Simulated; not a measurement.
Records of electronic-structure calculations.

### 1T-MnBr2 monolayer in a perpendicular field

The cell holds 3 atoms: 2 Br and 1 Mn. Its edges and angles: a = 3.818 Å, b = 3.818 Å, c = 21.054 Å, α = 90.0°, β = 90.0°, γ = 120.0°. Vacuum lies along c.

| Property | Result |
| --- | --- |
| method | plane-wave DFT, PBE-D3(BJ), built-in PAW (and 1 further level or step) |
| program | unnamed code |
| settings of one run | cutoff 420 eV, 18×18×1 k-mesh, smearing width 0.02585 eV, collinear spin, 1 layers, stack 1T-MnBr2 monolayer, starting moments 0.11 4.41 0.11 μB |
| cost | 4 runs, 53 s in all on 2 threads of AMD EPYC 9R45, shared host (the runs of this entry) |
| notes | The run is spin-polarised, with a total moment of 5.00 μB a cell (absolute 5.00). The program’s warnings: stability check not made and xc potential rough in thin density. Semilocal functionals give gaps that are too small, and excitons are not included. Spin-orbit coupling is left out. |
| gap without field | 1.46 eV |
| ionisation energy, upper face | 5.89 eV |
| electron affinity, upper face | 4.43 eV |
| equivalent conductor thickness, atoms held | 4.63 Å |

The induced dipole equals that of a perfect conductor 4.63 Å thick, while the outer atoms lie 3.05 Å apart; an out-of-plane ε follows only once a thickness t is chosen, by 1 − 1/ε = 4.63 Å / t. The gap stays within 0.01 eV of 1.46 eV over the fields run, up to 0.1 V/Å in size.

[Hosts, paths, dates, database ids (printed as entryN), source tags and the programs' standing remarks are cut or masked in the printed files.]

[Maps of the electrostatic potential energy from the program leave out the sawtooth potential of an applied field or a dipole correction, so their vacuum need not be flat; planar profiles and work functions include it.]
